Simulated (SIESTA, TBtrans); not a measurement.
# Green-function transport: 11 atomic layers of Ge(001) between NiSi2(001) leads (relaxed at zero bias, lead layers held), part 2 of 3

A study of how the conductance of 11 atomic layers of Ge(001) between NiSi2(001) leads (relaxed at zero bias, lead layers held) changes with the level of theory. The current runs along the third cell vector; the first and last atoms are layers of the leads.

SIESTA 5.4.2 and TBtrans 5.4.2; PBE, numerical atomic orbitals (DZP), PseudoDojo norm-conserving files converted to PSML; other levels are named step by step (the session's first sound run).

So far. Step 2 (Relaxing the channel): The path lists 7 of the run's 8 geometries; the energy of the last one is missing from the table. From the first geometry to the last the energy changes by -0.533 eV. Step 3 (Bulk run of the lead): SIESTA lists orbital radii in bohr. The longest on the lead's atoms, 6.84 bohr, is 3.62 Å, so two such orbitals overlap up to 7.24 Å; the nearest atoms of layers two apart are 12.39 Å apart.

**4. Self-consistent junction, 0 V, case PBE, DZP, periodic**

This step: PBE, numerical atomic orbitals (DZP), PseudoDojo norm-conserving files converted to PSML; periodic run of the junction (SIESTA 5.4.2).

System of this step: 11 atomic layers of Ge(001) between NiSi2(001) leads as built, then relaxed. The cell holds 49 atoms: 12 Ni, 26 Si and 11 Ge. Cell: a = 3.847 Å, b = 3.847 Å, c = 50.680 Å, α = 90.0°, β = 90.0°, γ = 90.0°. Regions: left electrode layer, 12 atoms (4 Ni and 8 Si); scattering region, 25 atoms (4 Ni, 10 Si and 11 Ge); right electrode layer, 12 atoms (4 Ni and 8 Si). The structure's axis is c.

The junction runs as a periodic cell, and its Hamiltonian is saved for the transmission.

Input file DEV.fdf:

```
SystemLabel DEV
NumberOfAtoms 49
NumberOfSpecies 3
%block ChemicalSpeciesLabel
  1 28 Ni
  2 14 Si
  3 32 Ge
%endblock ChemicalSpeciesLabel
LatticeConstant 1.0 Ang
%block LatticeVectors
  3.846661 0.000000 0.000000
  0.000000 3.846661 0.000000
  0.000000 0.000000 50.680000
%endblock LatticeVectors
AtomicCoordinatesFormat Ang
%block AtomicCoordinatesAndAtomicSpecies
  0.000000 0.000000 0.680000 1
  1.923330 0.000000 2.040000 2
  0.000000 1.923330 2.040000 2
  1.923330 1.923330 3.400000 1
  1.923330 0.000000 4.760000 2
  0.000000 1.923330 4.760000 2
  0.000000 0.000000 6.120000 1
  1.923330 0.000000 7.480000 2
  0.000000 1.923330 7.480000 2
  1.923330 1.923330 8.840000 1
  1.923330 0.000000 10.200000 2
  0.000000 1.923330 10.200000 2
  -0.000000 -0.000001 11.531755 1
  1.923330 -0.000000 12.855001 2
  -0.000000 1.923330 12.866144 2
  1.923330 1.923330 14.205298 1
  1.923330 -0.000000 15.418447 2
  -0.000000 1.923330 15.605179 2
  -0.000000 -0.000000 17.122754 3
  1.923330 -0.000000 18.754919 3
  1.923330 1.923330 20.251784 3
  -0.000000 1.923330 21.739311 3
  -0.000000 -0.000000 23.204805 3
  1.923330 -0.000000 24.660147 3
  1.923330 1.923330 26.115860 3
  -0.000000 1.923330 27.580270 3
  -0.000000 -0.000000 29.068245 3
  1.923330 -0.000000 30.563701 3
  1.923330 1.923330 32.196045 3
  1.923330 -0.000000 33.900230 2
  -0.000000 1.923330 33.712906 2
  -0.000000 -0.000000 35.115213 1
  1.923330 -0.000000 36.464401 2
  -0.000000 1.923330 36.452409 2
  1.923330 1.923330 37.789327 1
  1.923330 -0.000000 39.136681 2
  -0.000000 1.923330 39.130422 2
  0.000000 0.000000 40.480000 1
  1.923330 0.000000 41.840000 2
  0.000000 1.923330 41.840000 2
  1.923330 1.923330 43.200000 1
  1.923330 0.000000 44.560000 2
  0.000000 1.923330 44.560000 2
  0.000000 0.000000 45.920000 1
  1.923330 0.000000 47.280000 2
  0.000000 1.923330 47.280000 2
  1.923330 1.923330 48.640000 1
  1.923330 0.000000 50.000000 2
  0.000000 1.923330 50.000000 2
%endblock AtomicCoordinatesAndAtomicSpecies
XC.Functional GGA
XC.Authors PBE
PAO.BasisSize DZP
PAO.EnergyShift 0.01 Ry
PAO.SplitNorm 0.15
Mesh.Cutoff 300 Ry
ElectronicTemperature 300 K
Spin non-polarized
MaxSCFIterations 200
SCF.MustConverge true
SCF.DM.Tolerance 0.0001
SCF.H.Tolerance 0.001 eV
SCF.Mixer.Method Pulay
SCF.Mixer.Weight 0.05
SCF.Mixer.History 10
WriteMullikenPop 1
%block kgrid.MonkhorstPack
  6 0 0 0.0
  0 6 0 0.0
  0 0 2 0.0
%endblock kgrid.MonkhorstPack
%block TS.Elecs
  Left
  Right
%endblock TS.Elecs
%block TS.Elec.Left
  HS ELEC.TSHS
  DM-init bulk
  chemical-potential Left
  semi-inf-direction -A3
  electrode-position 1
  bulk true
  Eta 0.0001 eV
  Out-of-core true
  tbt.Out-of-core false
%endblock TS.Elec.Left
%block TS.Elec.Right
  HS ELEC.TSHS
  DM-init bulk
  chemical-potential Right
  semi-inf-direction +A3
  electrode-position end -1
  bulk true
  Eta 0.0001 eV
  Out-of-core true
  tbt.Out-of-core false
%endblock TS.Elec.Right
%block TS.ChemPots
  Left
  Right
%endblock TS.ChemPots
%block TS.ChemPot.Left
  mu V/2
  contour.eq
    begin
      C-Left
      T-Left
    end
%endblock TS.ChemPot.Left
%block TS.Contour.C-Left
  part circle
  from -130.0 eV + V/2 to -10 kT + V/2
  points 40
  method g-legendre
%endblock TS.Contour.C-Left
%block TS.Contour.T-Left
  part tail
  from prev to inf
  points 10
  method g-fermi
%endblock TS.Contour.T-Left
%block TS.ChemPot.Right
  mu -V/2
  contour.eq
    begin
      C-Right
      T-Right
    end
%endblock TS.ChemPot.Right
%block TS.Contour.C-Right
  part circle
  from -130.0 eV - V/2 to -10 kT - V/2
  points 40
  method g-legendre
%endblock TS.Contour.C-Right
%block TS.Contour.T-Right
  part tail
  from prev to inf
  points 10
  method g-fermi
%endblock TS.Contour.T-Right
TS.Elecs.Neglect.Principal true
TS.Contours.Eq.Pole 2.5 eV
%block TS.Contours.nEq
  neq
%endblock TS.Contours.nEq
%block TS.Contour.nEq.neq
  part line
  from -|V|/2 - 5 kT to |V|/2 + 5 kT
  delta 0.02 eV
  method mid-rule
%endblock TS.Contour.nEq.neq
Diag.ParallelOverK true
SaveElectrostaticPotential true
DM.UseSaveDM true
SolutionMethod diagon
TS.HS.Save true
```

On the command line:

```sh
$ OMP_NUM_THREADS=1 mpirun -n 4 siesta DEV.fdf > periodic.scf0.out
```

Log:

```text
[set-up: chosen lines alone; mixer, timer, moment and ruler lines and repeats of a warning are left out throughout]
                           *  WELCOME TO SIESTA  *
reinit: Reading from file DEV.fdf
reinit: System Label: DEV
Semicore shell(s) with  8 electrons included in the valence for Ni
Semicore shell(s) with 10 electrons included in the valence for Ge
# WARNING: This information might be incomplete!
siesta: System type = bulk
initatomlists: Number of atoms, orbitals, and projectors:     49   764   882
redata: Spin configuration                          = none
redata: Mesh Cutoff                                 =   300.0000 Ry
redata: Max. number of SCF Iter                     =      200
Total number of electrons:   474.000000
siesta: k-grid: Number of k-points = 46
Attempting to read DM from file... Failed...
InitMesh: MESH = 48 x 48 x 540 = 1244160
InitMesh: Mesh cutoff (required, used) =   300.000   313.774 Ry
[...]
iscf     Eharris(eV)        E_KS(eV)     FreeEng(eV)     dDmax    Ef(eV) dHmax(eV)
   scf:    1   -82723.543868   -83957.419186   -83957.441416  1.607104 -2.516437114.950381
   scf:    2   -15068.254208   -62338.248595   -62338.280633  0.688647 -3.754101**********
   scf:    3   -82028.613435   -84311.931434   -84311.961370  0.925354 -3.099481 99.001614
   scf:    4   -84468.470754   -84411.932377   -84411.958412  0.115958 -3.007401 49.311312
   scf:    5   -84277.508744   -84394.553949   -84394.588059  0.104820 -3.193502 78.563580
   scf:    6   -84421.000907   -84472.812962   -84472.846108  0.151221 -3.497204 36.843440
   scf:    7   -84493.374857   -84484.267119   -84484.300363  0.018045 -3.511173 26.289221
   scf:    8   -84496.653081   -84494.957809   -84494.998532  0.039575 -3.556817  7.143654
   scf:    9   -84491.528610   -84495.017810   -84495.056772  0.028860 -3.597077  9.378210
   scf:   10   -84496.450523   -84496.453899   -84496.493303  0.017971 -3.592949  3.577350
   scf:   11   -84496.866589   -84496.720398   -84496.759058  0.017908 -3.590140  1.065317
   scf:   12   -84496.818874   -84496.786691   -84496.825223  0.009395 -3.591830  0.986805
   scf:   13   -84496.894621   -84496.859175   -84496.897633  0.010940 -3.597588  1.566352
   scf:   14   -84497.071790   -84496.976518   -84497.014353  0.014848 -3.606911  0.543056
   scf:   15   -84497.131086   -84497.062707   -84497.099749  0.022416 -3.620904  0.757016
   scf:   16   -84497.088146   -84497.081639   -84497.118408  0.008899 -3.626071  0.463619
   scf:   17   -84497.091831   -84497.088057   -84497.124781  0.003925 -3.627507  0.171189
   scf:   18   -84497.090826   -84497.089601   -84497.126343  0.001869 -3.627937  0.153913
   scf:   19   -84497.092168   -84497.091090   -84497.127871  0.002578 -3.627898  0.078167
   scf:   20   -84497.091562   -84497.091345   -84497.128138  0.000755 -3.627727  0.046641
   scf:   21   -84497.091723   -84497.091552   -84497.128361  0.000712 -3.627282  0.030017
   scf:   22   -84497.091689   -84497.091631   -84497.128470  0.000426 -3.626762  0.016804
   scf:   23   -84497.091646   -84497.091642   -84497.128489  0.000181 -3.626610  0.019170
   scf:   24   -84497.091667   -84497.091659   -84497.128540  0.000317 -3.626033  0.016298
   scf:   25   -84497.091656   -84497.091660   -84497.128561  0.000159 -3.625663  0.019176
   scf:   26   -84497.091647   -84497.091655   -84497.128581  0.000255 -3.625167  0.014968
   scf:   27   -84497.091641   -84497.091648   -84497.128589  0.000215 -3.624792  0.015194
   scf:   28   -84497.091642   -84497.091645   -84497.128593  0.000129 -3.624541  0.013008
   scf:   29   -84497.091643   -84497.091645   -84497.128594  0.000085 -3.624387  0.010562
   scf:   30   -84497.091650   -84497.091648   -84497.128596  0.000093 -3.624221  0.009188
   scf:   31   -84497.091653   -84497.091651   -84497.128598  0.000053 -3.624138  0.003759
   scf:   32   -84497.091655   -84497.091653   -84497.128599  0.000048 -3.624084  0.003566
   scf:   33   -84497.091662   -84497.091658   -84497.128600  0.000085 -3.624015  0.001214
   scf:   34   -84497.091663   -84497.091660   -84497.128601  0.000037 -3.624034  0.001191
   scf:   35   -84497.091661   -84497.091661   -84497.128601  0.000008 -3.624020  0.000934
SCF Convergence by DM+H criterion
max |DM_out - DM_in|         :     0.0000079644
max |H_out - H_in|      (eV) :     0.0009341217
SCF cycle converged after 35 iterations
[...]
siesta: E_KS(eV) =           -84497.0917
[...]
Max    0.737323    constrained
[...]
siesta: Final energy (eV):
siesta:  Band Struct. =  -13001.806139
siesta:       Kinetic =   47041.741261
siesta:       Hartree =   33018.963581
siesta:         Edftu =       0.000000
siesta:       Eso     =       0.000000
siesta:    Ext. field =       0.000000
siesta:         Exch. =  -13814.366139
siesta:         Corr. =    -853.768146
siesta:     Bulk bias =       0.000000
siesta:   Exch.-corr. =  -14668.134285
siesta:  Ion-electron = -113268.709321
siesta:       Ion-ion =  -36620.952896
siesta:       Ekinion =       0.000000
siesta: D3 dispersion =       0.000000
siesta:         Total =  -84497.091661
siesta:         Fermi =      -3.624020
[...]
WARNING: BASIS_ENTHALPY and BASIS_HARRIS_ENTHALPY files are deprecated. They will be removed in future releases.
[...]
Job completed
Job completed
```

Elapsed: 14 min, on 4 MPI ranks of Arm Neoverse V1, shared host; peak memory 2.2 GiB.

This step gave:

```yaml
free_energy: -84497.1286 eV
fermi_energy: -3.624 eV
orbitals: 764
lead_step: -0.01708 eV
```

This run is periodic; the leads' self-energies come in only at the next step. Counted from each run's Fermi level, the end layer's on-site energies lie 0.017 eV from those of the bulk electrode, a small step on average. The largest force on an atom between the electrode layers is 0.74 eV/Å.

**5. Transmission at zero bias, case PBE, DZP, periodic**

This step: PBE, numerical atomic orbitals (DZP), PseudoDojo norm-conserving files converted to PSML; Hamiltonian of the periodic cell between leads' self-energies (TBtrans 5.4.2).

With the Hamiltonian fixed, the transmission follows on an energy grid along the real axis; no further self-consistency is needed.

Input file TBT.fdf:

```
TS.Voltage 0 eV
TBT.HS DEV.TSHS
%block TBT.k
  8 0 0 0.0
  0 8 0 0.0
  0 0 1 0.0
%endblock TBT.k
%block TBT.Contour.line
  from -1.02 eV to 1.02 eV
  delta 0.04 eV
  method mid-rule
%endblock TBT.Contour.line
TBT.T.Bulk true
TBT.DOS.Gf true
TBT.T.Eig 3
TBT.Elecs.Eta 0.0001 eV
%include DEV.fdf
```

On the command line:

```sh
$ OMP_NUM_THREADS=1 mpirun -n 4 tbtrans TBT.fdf > periodic.tbt0.out
```

Log:

```text
[set-up: chosen lines alone; mixer, timer, moment and ruler lines and repeats of a warning are left out throughout]
                           *  WELCOME TO TBtrans  *
reinit: Reading from file TBT.fdf
reinit: System Label: DEV
tbt: Number of transport k-points = 34
tbt: Electronic temperature (reference)             =  300.0000 K
tbt: No applied bias
tbt:           >> Electrodes <<
tbt: >> Left
tbt:   Chemical shift                               =    0.000000 eV
tbt:   Electronic temperature                       =  300.000000 K
tbt:   Electrode self-energy imaginary Eta          =  0.1000E-03 eV
tbt: >> Right
tbt:   Chemical shift                               =    0.000000 eV
tbt:   Electronic temperature                       =  300.000000 K
tbt:   Electrode self-energy imaginary Eta          =  0.1000E-03 eV
ts:              >> TBtrans contour <<
 Left principal cell is perfect!
 Right principal cell is perfect!
Region (25): [A]-device
  [ 13 -- 37 ]
  [ 1 -- 12 ]
  [ 13 -- 19 ]
  [ 38 -- 49 ]
  [ 30 -- 37 ]
Region (5): [TRI] device region
tbt: [memory] sum of electrode and sparse: 27.634 MB
tbt: Estimated file size of DEV.TBT.nc: 5.103 MB
[...]
Currents (ensure entire Fermi function window):
Left -> Right, V [V] / I [A]:  0.00000     V /  0.00000     A
Left -> Right, V [V] / P [W]:  0.00000     V /  0.00000     W
```

Elapsed: 3.5 min, on 4 MPI ranks; peak memory 0.3 GiB.

Numbers from this step:

```yaml
transmission_at_the_fermi_level: 0.1217
open_channels_of_the_lead: 0.8278
conductance: 0.08634 G₀
conductance_per_area: 4.52e13 S/m²
```

One spin. Transmission against energy, zero at the Fermi level:

energy (eV), transmission and a bar:
```
   -1.000      0.293 ##############################
   -0.920      0.285 #############################
   -0.880      0.255 ##########################
   -0.800      0.211 #####################
   -0.720      0.176 #################
   -0.640      0.195 ###################
   -0.600      0.163 ###############
   -0.520      0.163 ###############
   -0.440      0.176 #################
   -0.360      0.176 #################
   -0.320      0.165 ################
   -0.240      0.114 ##########
   -0.160      0.093 #######
   -0.120      0.108 #########
   -0.040      0.080 ######
    0.000      0.122 ###########
    0.040      0.062 ####
    0.120      0.031 
    0.160      0.029 
    0.240      0.027 
    0.320      0.068 #####
    0.360      0.090 #######
    0.400      0.090 #######
    0.440      0.085 #######
    0.520      0.065 ####
    0.560      0.126 ###########
    0.600      0.092 #######
    0.640      0.096 ########
    0.720      0.125 ###########
    0.800      0.128 ###########
    0.880      0.164 ###############
    0.920      0.144 #############
    1.000      0.215 #####################
```

At the mean Fermi level; k in fractions of b1, b2. Transmission by k:

| k1 | k2 | weight | t |
| --- | --- | --- | --- |
| -0.375 | 0 | 0.03125 | 1.35e-8 |
| -0.25 | 0 | 0.03125 | 0.03664 |
| -0.125 | 0 | 0.03125 | 0.5449 |
| 0 | 0 | 0.01562 | 1.046 |
| 0.5 | 0 | 0.01562 | 1.31e-8 |
| -0.375 | 0.125 | 0.03125 | 2.49e-11 |
| -0.25 | 0.125 | 0.03125 | 2.88e-7 |
| -0.125 | 0.125 | 0.03125 | 0.214 |
| 0 | 0.125 | 0.03125 | 0.5479 |
| 0.125 | 0.125 | 0.03125 | 0.214 |
| 0.25 | 0.125 | 0.03125 | 2.88e-7 |
| 0.375 | 0.125 | 0.03125 | 2.49e-11 |
| 0.5 | 0.125 | 0.03125 | 2.86e-11 |
| -0.375 | 0.25 | 0.03125 | 0.001398 |
| -0.25 | 0.25 | 0.03125 | 5.80e-4 |
| -0.125 | 0.25 | 0.03125 | 2.57e-7 |
| 0 | 0.25 | 0.03125 | 0.03491 |
| 0.125 | 0.25 | 0.03125 | 2.57e-7 |
| 0.25 | 0.25 | 0.03125 | 5.80e-4 |
| 0.375 | 0.25 | 0.03125 | 0.001398 |
| 0.5 | 0.25 | 0.03125 | 1.84e-8 |
| -0.375 | 0.375 | 0.03125 | 0.8601 |
| -0.25 | 0.375 | 0.03125 | 0.001396 |
| -0.125 | 0.375 | 0.03125 | 2.68e-11 |
| 0 | 0.375 | 0.03125 | 2.30e-8 |
| 0.125 | 0.375 | 0.03125 | 2.68e-11 |
| 0.25 | 0.375 | 0.03125 | 0.001396 |
| 0.375 | 0.375 | 0.03125 | 0.8601 |
| 0.5 | 0.375 | 0.03125 | 0.0252 |
| -0.375 | 0.5 | 0.03125 | 0.02488 |
| -0.25 | 0.5 | 0.03125 | 6.01e-9 |
| -0.125 | 0.5 | 0.03125 | 2.68e-11 |
| 0 | 0.5 | 0.01562 | 8.43e-9 |
| 0.5 | 0.5 | 0.01562 | 0.006706 |

Mulliken DOS an atom, one spin over height of the atomic layer and energy from the Fermi level.

Ten even steps from '0' (0.0 states/eV) to '9' (14.8 states/eV), each cell a mean:
```
00000000000000000000
00000000000000000000
00000000000000000000
00000000000000000000
00000000000000000000
00000000000000000000
00000000000000000000
00000000000000000000
00000000000000000000
64953111000000000000
00000000000000000000
00000000000000000000
00000000000000000000
00000000000000000000
00000000000000000000
00000000000000000000
00000000000000000000
00000000000000000000
00000000000000000000
00000000000000000000
00000000000000000000
00000000000000000000
```
Columns: height of the atomic layer (Å) from 11.5 to 39.1 (not evenly spaced); rows upwards: energy from the Fermi level (eV) from -1 to 1.

One spin. Open channels of the lead against energy, zero at the Fermi level:

energy (eV), open channels of the lead and a bar from the least value:
```
   -1.000       1.30 ###########
   -0.920       0.92 ####
   -0.880       0.92 ####
   -0.800       0.80 #
   -0.720       0.80 #
   -0.640       0.80 #
   -0.600       0.80 #
   -0.520       0.73 
   -0.440       0.91 ####
   -0.360       1.09 #######
   -0.320       1.08 #######
   -0.240       1.20 ##########
   -0.160       1.39 #############
   -0.120       1.39 #############
   -0.040       1.08 #######
    0.000       0.83 ##
    0.040       0.83 ##
    0.120       0.95 ####
    0.160       1.08 #######
    0.240       1.39 #############
    0.320       1.33 ############
    0.360       1.33 ############
    0.440       1.33 ############
    0.520       1.33 ############
    0.600       1.76 #####################
    0.640       1.76 #####################
    0.720       1.64 ###################
    0.800       1.89 ########################
    0.880       2.14 #############################
    0.920       2.08 ###########################
    1.000       2.20 ##############################
```

Eigenchannel transmission against energy, zero at the Fermi level:

| energy (eV) | channel 1 | channel 2 | channel 3 |
| --- | --- | --- | --- |
| -1.000 | 0.196 | 0.0728 | 0.0242 |
| -0.960 | 0.187 | 0.0667 | 0.0226 |
| -0.880 | 0.177 | 0.0566 | 0.0210 |
| -0.840 | 0.168 | 0.0492 | 0.0205 |
| -0.800 | 0.148 | 0.0430 | 0.0201 |
| -0.720 | 0.124 | 0.0343 | 0.0169 |
| -0.680 | 0.122 | 0.0310 | 0.0160 |
| -0.640 | 0.152 | 0.0284 | 0.0150 |
| -0.560 | 0.126 | 0.0265 | 0.0102 |
| -0.520 | 0.132 | 0.0248 | 0.00629 |
| -0.440 | 0.147 | 0.0236 | 0.00529 |
| -0.400 | 0.150 | 0.0259 | 0.00473 |
| -0.360 | 0.144 | 0.0277 | 0.00423 |
| -0.280 | 0.147 | 0.0233 | 0.00445 |
| -0.240 | 0.0902 | 0.0199 | 0.00424 |
| -0.200 | 0.0773 | 0.0162 | 0.00396 |
| -0.120 | 0.0866 | 0.0175 | 0.00354 |
| -0.080 | 0.0762 | 0.0172 | 0.00323 |
| -0.040 | 0.0588 | 0.0179 | 0.00295 |
| 0.000 | 0.0974 | 0.0216 | 0.00276 |
| 0.040 | 0.0354 | 0.0240 | 0.00259 |
| 0.080 | 0.0270 | 0.00801 | 0.00244 |
| 0.120 | 0.0226 | 0.00643 | 0.00216 |
| 0.200 | 0.0180 | 0.00675 | 0.00174 |
| 0.240 | 0.0181 | 0.00734 | 0.00149 |
| 0.280 | 0.0262 | 0.00870 | 0.00176 |
| 0.360 | 0.0795 | 0.00888 | 0.00179 |
| 0.400 | 0.0808 | 0.00794 | 0.00157 |
| 0.440 | 0.0762 | 0.00724 | 0.00137 |
| 0.520 | 0.0573 | 0.00633 | 0.00120 |
| 0.560 | 0.119 | 0.00618 | 0.00131 |
| 0.640 | 0.0885 | 0.00598 | 0.00114 |
| 0.680 | 0.105 | 0.00353 | 0.00107 |
| 0.720 | 0.118 | 0.00507 | 0.00101 |
| 0.800 | 0.124 | 0.00371 | 9.2e-4 |
| 0.840 | 0.132 | 0.00481 | 0.00123 |
| 0.880 | 0.158 | 0.00478 | 0.00128 |
| 0.960 | 0.200 | 0.00523 | 0.00127 |
| 1.000 | 0.208 | 0.00633 | 0.00126 |

The conductance is 0.0863 G0. That is a thermal mean; T at the Fermi level itself gives 0.122 G0, and T(E) is not smooth near it. The largest eigenchannels at the Fermi level pass 0.097, 0.022 and 0.0028 (means over the transverse mesh). By hand: With G0 = 2e²/h = 77.48 µS, G = 0.0863 × 77.48 µS = 6.69 µS, a resistance of 149 kΩ a cell. Per area that is a resistance of 0.0221 Ω µm², or 20.1 fΩ m² once the contact resistance of the lead's 0.9326 channels (thermal mean) is taken off.

**6. Self-consistent junction, 0 V, case basis SZP**

This step: PBE, numerical atomic orbitals (SZP), PseudoDojo norm-conserving files converted to PSML; periodic run of the junction (SIESTA 5.4.2).

Changed here: basis SZP. A smaller basis is cheaper as a rule and a larger one more complete; the conductance shows what that is worth. The electrode was run again at this level first.

DEV.fdf: that of step 4 with these lines changed.

```diff
@@ -68,3 +68,3 @@
 XC.Authors PBE
-PAO.BasisSize DZP
+PAO.BasisSize SZP
 PAO.EnergyShift 0.01 Ry
```

On the command line:

```sh
$ OMP_NUM_THREADS=1 mpirun -n 4 siesta DEV.fdf > szp.scf0.out
```

Log:

```text
[...]
initatomlists: Number of atoms, orbitals, and projectors:     49   544   882
siesta: k-grid: Number of k-points = 46
Attempting to read DM from file... Failed...
InitMesh: MESH = 48 x 48 x 540 = 1244160
[...]
iscf     Eharris(eV)        E_KS(eV)     FreeEng(eV)     dDmax    Ef(eV) dHmax(eV)
[...]
scf:   32   -84484.717779   -84484.717780   -84484.763182  0.000035 -3.589281  0.006754
   scf:   33   -84484.717787   -84484.717784   -84484.763184  0.000124 -3.589116  0.001719
   scf:   34   -84484.717784   -84484.717784   -84484.763184  0.000023 -3.589070  0.001630
   scf:   35   -84484.717786   -84484.717785   -84484.763184  0.000023 -3.589042  0.000655
[...]
SCF Convergence by DM+H criterion
max |DM_out - DM_in|         :     0.0000226228
max |H_out - H_in|      (eV) :     0.0006550044
SCF cycle converged after 35 iterations
siesta:         Total =  -84484.717785
siesta:         Fermi =      -3.589042
Job completed
```

The job ended after 6.2 min (4 MPI ranks; peak memory 1.8 GiB).

This step gave:

- free energy: -84484.7632 eV
- Fermi energy: -3.589 eV
- orbitals: 544
- lead step: -0.01050 eV

Counted from each run's Fermi level, the end layer's on-site energies lie 0.011 eV from those of the bulk electrode, a small step on average. The largest force on an atom between the electrode layers is 1.3 eV/Å.

(Part 2 of 3 ends here.)

[Logs are printed without paths, hosts, clocks, repeated set-up lines and the standing remarks that a program may print on its own settings, such as how far it seeks lower states.]

[Hosts, paths, dates, database ids (printed as entryN), source tags and the programs' standing remarks are cut or masked in the printed files.]

[The hand estimate by Mott's formula is printed only where it lies within 25 % of the full integral.]
